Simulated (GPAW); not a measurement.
Two runs on GeSe (puckered monolayer (GeS type)).

The cell holds 4 atoms: 2 Ge and 2 Se. Its edges and angles: a = 4.243 Å, b = 3.979 Å, c = 13.400 Å, α = 90.0°, β = 90.0°, γ = 90.0°. Vacuum lies along c.

```xyz
4
Lattice="4.2429 0.0000 0.0000 0.0000 3.9785 0.0000 0.0000 0.0000 13.4000" Properties=species:S:1:pos:R:3
Ge    0.3844    0.0000    7.9060
Se    2.1612    1.9893    8.0087
Ge    2.5059    1.9893    5.4940
Se    0.0397    0.0000    5.3913
```

The structure was relaxed with PBE. The runs that relaxed it are not among those shown.

The first (GPAW, one-shot HSE06 on PBE, PAW, 4×6×1 mesh, static) moved the gap on the mesh from 1.85 eV to 2.30 eV.

What gap does the second give (GPAW, G0W0 on PBE, extrapolated in the cutoff, PAW, 4×6×1 mesh, screening to 60 eV, full frequency, Hilbert transform)?

2.61 eV, that is +0.31 eV from the first. The hybrid holds a fixed share of exchange, while G0W0 computes the screening of this system.

These stock PAW sets were not made for GW; the filled d or f shell of Ge and Se lies in the frozen core, which bears on start and correction.

In the G0W0, extrapolated in the cutoff run levels were corrected at 3 k points alone, so a gap called «on the mesh» is the least over those, and an edge elsewhere would be missed.

Measured cost of this study's runs, whether or not they are used above (GPAW, GeSe, 4 atoms, cutoff 450 eV), all on 4 MPI ranks of Arm Neoverse V1, shared host:

| run | level | k-mesh | bands | screening cutoff | frequencies | wall time |
| --- | --- | --- | --- | --- | --- | --- |
| SCF | PBE | 8×8×1 | – | – | – | 13 s |
| states at fixed density | PBE | 4×6×1 | 248 | – | – | 2.8 min |
| hybrid levels | HSE06 on PBE | 4×6×1 | – | – | – | 3.9 s |
| G0W0 | PBE | 4×6×1 | – | 60 eV | full frequency | 4 min |

Each time is that of one step. Some steps read the files of earlier runs, which need not all be listed here.

[Paths, hosts, dates, memory and timing lines, banners, echoed tables and standing remarks are left out of the program output.]

[Logs are printed without paths, hosts, clocks, repeated set-up lines and the standing remarks that a program may print on its own settings, such as how far it seeks lower states.]

[Runs of the session that timed out or met a known fault of the program may be left out.]

[Hosts, paths, dates, database ids (printed as entryN), source tags and the programs' standing remarks are cut or masked in the printed files.]
